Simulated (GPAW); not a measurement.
Computed results, one entry a study.

```cif
data_hf4o
_symmetry_space_group_name_H-M 'P 1'
_symmetry_Int_Tables_number 1
_cell_length_a 3.2000
_cell_length_b 3.2000
_cell_length_c 25.1411
_cell_angle_alpha 90.000
_cell_angle_beta 90.000
_cell_angle_gamma 60.000
_cell_volume 222.95
loop_
_atom_site_label
_atom_site_type_symbol
_atom_site_fract_x
_atom_site_fract_y
_atom_site_fract_z
_atom_site_occupancy
Hf1 Hf 0.66667 0.66667 0.31820 1
Hf2 Hf 0.00000 0.00000 0.41888 1
Hf3 Hf 0.66667 0.66667 0.52176 1
Hf4 Hf 0.00000 0.00000 0.62735 1
O5 O 0.33333 0.33333 0.66484 1
_calc_subject 'O/Hf(0001): converging a work function'
_calc_method 'GPAW, PAW setups; slab in vacuum (and 1 further level or step)'
_calc_program 'GPAW 26.7.0'
_calc_settings_of_one_run 'mode pw, cutoff 500 eV, PBE, k mesh (11, 11), fermi-dirac smearing, smearing width 0.1 eV, nbands 140, dipole on, probe 5.8 Å'
_calc_cost '11 runs, 44 min in all on 1 thread of Arm Neoverse V1, shared host (the runs of this entry)'
_calc_notes 'The in-plane lattice was kept as typed, which isn’t the functional’s own and leaves some strain; spin-orbit coupling and temperature are left out.'
_calc_work_function_upper_and_lower_face '4.545 and 4.416 eV'
_calc_dipole_along_the_normal '-0.00737 e Å'
```

[Logs are printed without paths, hosts, clocks, repeated set-up lines and the standing remarks that a program may print on its own settings, such as how far it seeks lower states.]

[Hosts, paths, dates, database ids (printed as entryN), source tags and the programs' standing remarks are cut or masked in the printed files.]
